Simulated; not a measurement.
# What SrZrO3 (model cell, started as cubic perovskite with Zr in the octahedra) distorts into, part 3 of 3

Aim: this structure of SrZrO3 (model cell, started as cubic perovskite with Zr in the octahedra) is to be tested for unstable modes, and one is followed downhill.

DFT LDA, scalar-relativistic, plane waves, PAW; PAW set soft_1.

So far. Step 4 (The mode frozen in, largest atomic shift 0.45 Å): The run ends at a pressure of -3.76 GPa, with forces up to 0.066 eV/Å. Step 5 (Energy along the mode, all amplitudes (two of the runs …): The lowest of the steps tried is at 0.45 Å, 45.7 meV/atom below the parent; the bottom of the well need not coincide with a step.

The structure was built from a prototype and need not be the compound's stable phase.

**7. The new phase in its own primitive cell**

The relaxed structure is symmetrised, reduced to its primitive cell and relaxed tightly, as its phonons need.

The input, input.yaml:

```yaml
crystal:
  lattice:
    - [-2.8391004322, 2.8391004322, 4.1331626792]
    - [2.8391004322, -2.8391004322, 4.1331626792]
    - [2.8391004322, 2.8391004322, -4.1331626792]
  atoms:
    - { symbol: Sr, position: [0.75, 0.25, 0.5] }
    - { symbol: Sr, position: [0.25, 0.75, 0.5] }
    - { symbol: Zr, position: [0.0, 0.0, 0.0] }
    - { symbol: Zr, position: [0.5, 0.5, 0.0] }
    - { symbol: O, position: [0.6867477507, 0.1867477507, 0.8734955013] }
    - { symbol: O, position: [0.3132522493, 0.8132522493, 0.1265044987] }
    - { symbol: O, position: [0.75, 0.75, 0.0] }
    - { symbol: O, position: [0.25, 0.25, 0.0] }
    - { symbol: O, position: [0.1867477507, 0.3132522493, 0.5] }
    - { symbol: O, position: [0.8132522493, 0.6867477507, 0.5] }
kpoints:
  mp_grid: { grid: [6, 6, 6] }
hamiltonian:
  xc: lda
  pseudopotentials: { kind: paw, paw: { folder: soft_1 }, xc_functional: pbe }
scf:
  occupations: { method: fixed }
output:
  forces: true
  stress: true
  eigenvalues: true
relax:
  adjacent_minimum: "off"
  f_tol: 0.001
  max_steps: 60
  cell: { stress_tol: 0.01 }
```

Run with:

```sh
$ dft run input.yaml --threads 4 --pin off --max-ram 16384MiB --backend cpu --events-out ev --progress --plain --runs-dir out
```

Numbers of over 12 decimals in the logs are rounded to 6 here.

Output:

```text
[...]
Crystal: 10 atoms, lattice volume = 133.261 Å³
Basis set: ecut = 420 eV, 2661 PW (Γ)
Bands: 50, of which v1, the nominal top of the filled ones, is band 40 counted from 1 (39 counted from 0)
Symmetry: 16 space group operations
[...]
k-points: 30 of 216
[...]
- { symbol: Sr, position: [0.250000, 0.750000, 0.500000] }
    - { symbol: Zr, position: [0.0, 0.0, 0.0] }
    - { symbol: Zr, position: [0.5, 0.5, 0.0] }
    - { symbol: O, position: [0.686748, 0.186748, 0.87349550135] }
    - { symbol: O, position: [0.313252, 0.813252, 0.126504] }
    - { symbol: O, position: [0.75, 0.75, 0.0] }
    - { symbol: O, position: [0.25, 0.25, 0.0] }
    - { symbol: O, position: [0.186748, 0.313252249325, 0.5] }
    - { symbol: O, position: [0.813252, 0.686748, 0.500000] }
[key lines of the parts left out:]
SCF converged after 6 iterations
Free energy (F): -18394.274148 eV
Fermi energy:    9.123971 eV
P = ⅓ Tr σ = -0.0029 GPa (-0.029 kbar)
```

It took 3.7 s on 4 threads of Intel Xeon 6975P-C (Granite Rapids), shared host; peak memory 0.61 GiB.

Little changed from the start: no atom moved by 0.005 Å and no cell edge by 0.1 %.

This step gave:

| Quantity | Value |
| --- | --- |
| direct gap on mesh | 3.761 eV |

The largest force component left is 0.14 meV/Å and the pressure is -0.003 GPa, within the tolerances set. The cell now holds 13.33 Å³/atom.

**8. Modes of the new phase, k-mesh 6×6×6**

A relaxed structure may still be a saddle point, so its zone-centre modes are computed. The response to a homogeneous field gives the Born charges and the dielectric tensor.

Edit input.yaml of step 7 so:

```diff
@@ -10,4 +10,4 @@
     - { symbol: Zr, position: [0.5, 0.5, 0.0] }
-    - { symbol: O, position: [0.6867477507, 0.1867477507, 0.8734955013] }
-    - { symbol: O, position: [0.3132522493, 0.8132522493, 0.1265044987] }
+    - { symbol: O, position: [0.6867477507, 0.1867477507, 0.8734955014] }
+    - { symbol: O, position: [0.3132522493, 0.8132522493, 0.1265044986] }
     - { symbol: O, position: [0.75, 0.75, 0.0] }
@@ -24,9 +24,6 @@
 output:
-  forces: true
-  stress: true
   eigenvalues: true
-relax:
-  adjacent_minimum: "off"
-  f_tol: 0.001
-  max_steps: 60
-  cell: { stress_tol: 0.01 }
+phonons:
+  method: dfpt
+  dielectric: true
+  rigid_motions: translations
```

Output:

```text
[...]
Crystal: 10 atoms, lattice volume = 133.261 Å³
Basis set: ecut = 420 eV, 2661 PW (Γ), exchange–correlation on 80×80×80 points (8 copies of the dense FFT grid, shifted against one another)
Bands: 50, of which v1, the nominal top of the filled ones, is band 40 counted from 1 (39 counted from 0)
Symmetry: 16 space group operations
k-points: 112 of 216 (irreducible under 1 space group operation, time reversal used)
[...]
SCF iter   1: F=—  HF=-18395.031940 eV  |F-HF|=—  |Δ(HF+E_count)|=         —  Δρ=5.67e-2  dr2=3.21e0  ethr=3.10e-3  ⟨swp⟩=5.6  Hψ=23578  notcnv=0  defer=784
[...]
SCF iter  11: F=-18394.274153 eV  HF=-18394.274153 eV  |F-HF|=6.55e-11  |Δ(HF+E_count)|=  3.64e-12  Δρ=2.49e-7  dr2=7.20e-11  ethr=1.00e-12  ⟨swp⟩=21.1  Hψ=48086  notcnv=0
SCF 1 converged in 11 iterations: F = -18394.274153 eV  dr2 = 7.20e-11
[...]
NSCF: frozen V_eff on 4 k-points
DFPT response loops at Γ: preconditioner auto → none (the input reference at scf.mixing.eps_inf says where Resta's filter doesn't serve); β = 0.50; Broyden in place of MSR1
SCF converged after 11 iterations
Free energy (F): -18394.274153 eV
[...]
Internal energy: -18394.274153 eV  (E = F + TS)
E sigma→0 (E₀):  -18394.274153 eV
Fermi energy:    9.123971 eV
[...]
--- Band table (eV; the first three rows and the last of 112) ---
  k-point 0: bands = [... 36 lower, 8.9921, 9.0277, 9.1201, 9.1201, 12.8807, 12.8807, 13.3008, 14.2988, ... 6 higher]
  k-point 1: bands = [... 36 lower, 8.8853, 8.9478, 8.9983, 9.0654, 12.9356, 13.3755, 13.7944, 14.7209, ... 6 higher]
  k-point 2: bands = [... 36 lower, 8.6571, 8.8845, 8.9376, 9.0970, 13.0605, 14.3300, 14.6015, 15.0524, ... 6 higher]
  k-point 111: bands = [... 36 lower, 8.5540, 8.9525, 9.1136, 9.1136, 13.5699, 14.6022, 14.6022, 15.1883, ... 6 higher]
--- Phonons (Γ-DFPT): 8 representative perturbations + reference, on 112 of 216 k-points (Σ response iterations 31) ---
  k mesh reduced under 1 symmetry operation, with k and −k counted as one. Each operation leaves every solved perturbation unchanged. A smaller set is not considered because the run solves the response to a homogeneous field
  ASR residual: 2.579e-4 → 0.000e0 eV/Å²; symmetrization residual: 7.410e-6 eV/Å²
  ASR residual per site (eV/Å²): 1.26e-4 1.26e-4 1.04e-4 1.04e-4 1.42e-4 1.42e-4 2.58e-4 2.58e-4 1.42e-4 1.42e-4
  Γ frequencies (cm⁻¹): -89.51 -89.51 0.00 0.00 0.00 92.05 92.05 138.59 138.59 144.87 167.76 194.48 194.48 219.98 219.98 227.20 251.61 287.92 318.51 330.38 330.38 372.95 372.95 410.32 518.37 518.37 556.38 578.52 586.30 816.32
  ε∞ (high-frequency dielectric tensor):
        4.615651    -0.000000    -0.000000
        0.000000     4.615651    -0.000000
       -0.000000     0.000000     4.767021
  softest optical mode at Γ: -89.51 cm⁻¹; the repairs (sum rule, projections) moved no ω² at Γ by more than (2.86 cm⁻¹)²
  Born effective charges Z* (e; rows j = field, columns β = displacement):
    site 0:
         2.38200    0.00000   -0.00000
         0.00000    2.38200   -0.00000
        -0.00000   -0.00000    2.75571
    site 1:
         2.38200    0.00000    0.00000
         0.00000    2.38200   -0.00000
         0.00000    0.00000    2.75571
    site 2:
         5.88435   -0.47865   -0.00000
         0.47865    5.88435    0.00000
         0.00000    0.00000    5.96813
    site 3:
         5.88435    0.47865    0.00000
        -0.47865    5.88435   -0.00000
         0.00000   -0.00000    5.96813
    site 4:
        -3.22383    1.35766    0.00000
         1.35766   -3.22383    0.00000
         0.00000    0.00000   -1.99350
    site 5:
        -3.22383    1.35766   -0.00000
         1.35766   -3.22383   -0.00000
        -0.00000   -0.00000   -1.99350
    site 6:
        -1.81868    0.00000    0.00000
         0.00000   -1.81868   -0.00000
         0.00000    0.00000   -4.73683
    site 7:
        -1.81868    0.00000   -0.00000
         0.00000   -1.81868    0.00000
        -0.00000    0.00000   -4.73683
    site 8:
        -3.22383   -1.35766    0.00000
        -1.35766   -3.22383    0.00000
        -0.00000    0.00000   -1.99350
    site 9:
        -3.22383   -1.35766   -0.00000
        -1.35766   -3.22383   -0.00000
         0.00000    0.00000   -1.99350
  Z* charge neutrality: 2.868e-5 e pre-enforcement
  k-mesh period / interband length: 34.1 Å / 1.54 Å = 22.16 at k = (0.0000, 0.0000, 0.0000), direct gap 3.761 eV — 14 or more, which is no proof of convergence
  optical modes at Γ without the LO–TO term, one row a degenerate level:
      ω (cm⁻¹)  modes    IR ((D/Å)²/amu)
        -89.51      2             0.0000
         92.05      2            40.5796
        138.59      2             0.0000
        144.87      1             0.0000
        167.76      1             8.7529
        194.48      2            24.1555
        219.98      2            33.6306
[...]
optical modes at Γ + LO–TO along q̂ = [1.0000, 0.0000, 0.0000]:
      ω (cm⁻¹)  modes    IR ((D/Å)²/amu)
[...]
optical modes at Γ + LO–TO along q̂ = [0.0000, 1.0000, 0.0000]:
      ω (cm⁻¹)  modes    IR ((D/Å)²/amu)
[...]
optical modes at Γ + LO–TO along q̂ = [0.0000, 0.0000, 1.0000]:
      ω (cm⁻¹)  modes    IR ((D/Å)²/amu)
[...]
251.61      1             0.0000
        287.92      1             0.0000
        318.51      1             0.0000
        330.38      2            21.8554
        372.95      2             0.0000
        397.42      1            11.9461
        410.32      1             0.0000
        518.37      2            81.2532
        578.52      1             0.0000
        586.30      1             0.0000
        754.06      1            97.6328
        816.32      1             0.0000
```

Elapsed: 2.4 min, on 4 threads; peak memory 3 GiB.

Numbers from this step:

```yaml
sum_rule_residual_before_enforcement: 2.58e-4 eV/Å²
miss_of_the_charge_sum_rule: 2.87e-5 e
point_group: 4/mmm
highest_optical_mode_at_the_zone_centre_no_lo_to_term: 816.3 cm⁻¹
lowest_optical_zone_centre_mode: -89.51 cm⁻¹
mean_high_frequency_dielectric_constant: 4.666
largest_born_charge_third_of_the_trace: 5.912 e
top_of_the_zone_centre_spectrum_with_the_field: 816.3 cm⁻¹
```

Without the LO-TO term. Patterns of degenerate modes are one choice out of their space. The modes at Γ (shares of kinetic energy by element, %) (negative means imaginary):

```
mode  frequency (cm⁻¹)  symmetry  Sr %  Zr %  O %
   1             -89.5        Eg    16     0   84
   2             -89.5        Eg    16     0   84
   3               0.0  acoustic    39    40   21
   4               0.0  acoustic    39    40   21
   5               0.0  acoustic    39    40   21
   6              92.0        Eu    43     5   52
   7              92.0        Eu    43     5   52
   8             138.6        Eg    82     0   18
   9             138.6        Eg    82     0   18
  10             144.9       B2g   100     0    0
  11             167.8       A2u    61    21   18
  12             194.5        Eu    18    42   40
  13             194.5        Eu    18    42   40
  14             220.0        Eu     0    31   68
  15             220.0        Eu     0    31   68
  16             227.2       A2u     0    36   64
  17             251.6       B1u     0     0  100
  18             287.9       A1g     0     0  100
  19             318.5       A1u     0   100    0
  20             330.4        Eu     0    80   20
  21             330.4        Eu     0    80   20
  22             372.9        Eg     1     0   99
  23             372.9        Eg     1     0   99
  24             410.3       B2g     0     0  100
  25             518.4        Eu     0     3   97
  26             518.4        Eu     0     3   97
  27             556.4       A2u     0     3   97
  28             578.5       B1g     0     0  100
  29             586.3       A2g     0     0  100
  30             816.3       A2g     0     0  100
```

Displacements in mode 1 (-89.5 cm⁻¹), the largest set to 1:
```
Sr1  0.24 -0.01  0.00
Sr2 -0.24  0.01  0.00
Zr3  0.00  0.00  0.00
Zr4  0.00  0.00  0.00
O5   0.00  0.00 -0.52
O6   0.00  0.00  0.52
O7  -1.00 -0.04  0.00
O8   1.00  0.04  0.00
O9   0.00  0.00 -0.57
O10  0.00  0.00  0.57
```

Displacements in mode 30 (816.3 cm⁻¹), the largest set to 1:
```
Sr1  0.00  0.00  0.00
Sr2  0.00  0.00  0.00
Zr3  0.00  0.00  0.00
Zr4  0.00  0.00  0.00
O5  -0.60  0.60  0.00
O6   0.60 -0.60  0.00
O7   0.00  0.00  1.00
O8   0.00  0.00 -1.00
O9  -0.60 -0.60  0.00
O10  0.60  0.60  0.00
```

Optical modes at the zone centre, without and with the macroscopic field of the longitudinal modes; each column is sorted by frequency, so a row need not hold one and the same mode. Modes with and without the field, by row:

```
rank among optical modes  no field (cm⁻¹)  q along (1, 0, 0) (cm⁻¹)  q along (0, 0, 1) (cm⁻¹)
                       1            -89.5                     -89.5                     -89.5
                       2            -89.5                     -89.5                     -89.5
                       3               92                        92                        92
                       4               92                     138.6                        92
                       5            138.6                     138.6                     138.6
                       6            138.6                     140.1                     138.6
                       7            144.9                     144.9                     144.9
                       8            167.8                     167.8                     175.8
                       9            194.5                     194.5                     194.5
                      10            194.5                     205.5                     194.5
                      11              220                       220                       220
                      12              220                     227.2                       220
                      13            227.2                     251.6                     251.6
                      14            251.6                     287.9                     287.9
                      15            287.9                     292.3                     318.5
                      16            318.5                     318.5                     330.4
                      17            330.4                     330.4                     330.4
                      18            330.4                     372.9                     372.9
                      19            372.9                     372.9                     372.9
                      20            372.9                     392.8                     397.4
                      21            410.3                     410.3                     410.3
                      22            518.4                     518.4                     518.4
                      23            518.4                     556.4                     518.4
                      24            556.4                     578.5                     578.5
                      25            578.5                     586.3                     586.3
                      26            586.3                     721.3                     754.1
                      27            816.3                     816.3                     816.3
```

Born charge (rows field, columns displacement) (e), principal values of the symmetric part by kind of site:

```
atom  atoms with these values    low  middle   high   mean
 Sr1                        2   2.38    2.38   2.76   2.51
 Zr3                        2   5.88    5.88   5.97   5.91
  O5                        4  -4.58   -1.99  -1.87  -2.81
  O7                        2  -4.74   -1.82  -1.82  -2.79
```

In full for Zr3:

```
 5.88 -0.48  0.00
 0.48  5.88  0.00
 0.00  0.00  5.97
```

High-frequency dielectric tensor:

```
4.62 0.00 0.00
0.00 4.62 0.00
0.00 0.00 4.77
```

Transverse modes; imaginary modes are left out. Lines of the infrared spectrum (strongest = 100):

```
position (cm⁻¹)  label  relative intensity
             92     Eu                  50
            139     Eg                 0.0
            145    B2g                 0.0
            168    A2u                  11
            194     Eu                  30
            220     Eu                  41
            227    A2u                  69
            252    B1u                 0.0
            288    A1g                 0.0
            318    A1u                 0.0
            330     Eu                  27
            373     Eg                 0.0
            410    B2g                 0.0
            518     Eu                 100
            556    A2u                  55
            578    B1g                 0.0
            586    A2g                 0.0
            816    A2g                 0.0
```

Before it was imposed, the acoustic sum rule was missed by 2.6e-4 eV/Å² and the charge sum rule by 2.9e-5 e. Small misses are needed for a sound result but don't prove that mesh and cutoff are converged. The lowest optical mode is imaginary, 89.5i cm⁻¹, so the energy falls along it.

**9. Outcome**

```yaml
unstable_mode_of_the_parent: q = (-0.5, -0.5, -0.5), 195i cm⁻¹
depth_at_the_lowest_point_sampled: 45.7 meV/atom
largest_atomic_shift_at_that_point: 0.45 Å
space_group_reached_within_0p01_a: I4/mcm
energy_gained_over_the_parent_first_relaxation_on_the_mesh_of_the_frozen_mode: 55.9 meV/atom
volume_per_atom_phase_reached: 13.3 Å³
gap_on_the_k_mesh_phase_reached: 3.76 eV
lowest_optical_zone_centre_mode_phase_reached: -89.5 cm⁻¹
highest_optical_mode_at_the_zone_centre_no_lo_to_term_phase_reached: 816 cm⁻¹
```

Along this mode the structure falls into I4/mcm, 55.9 meV/atom below the parent. At the parent's cell the well is 45.66 meV/atom deep on the steps tried, with its lowest point at a shift of 0.45 Å. Relaxing atoms and cell changes the gain by +10.22 meV/atom against the lowest step (energies at zero smearing). The new phase still has an imaginary mode at the zone centre of its cell, so it is a saddle point on the way to a lower structure. Of the 4 patterns followed to their end from this parent, this one ends 6.35 meV/atom above the lowest, Imma. Each path keeps the symmetry of its pattern, so a lower phase may lie along a pattern not tried. The PAW files were made for PBE and serve the other functionals too. The starting cell was built on a prototype and not taken from a measurement, so the phase need not exist.

[Logs are printed without paths, hosts, clocks, repeated set-up lines and the standing remarks that a program may print on its own settings, such as how far it seeks lower states.]

[Hosts, paths, dates, database ids (printed as entryN), source tags and the programs' standing remarks are cut or masked in the printed files.]
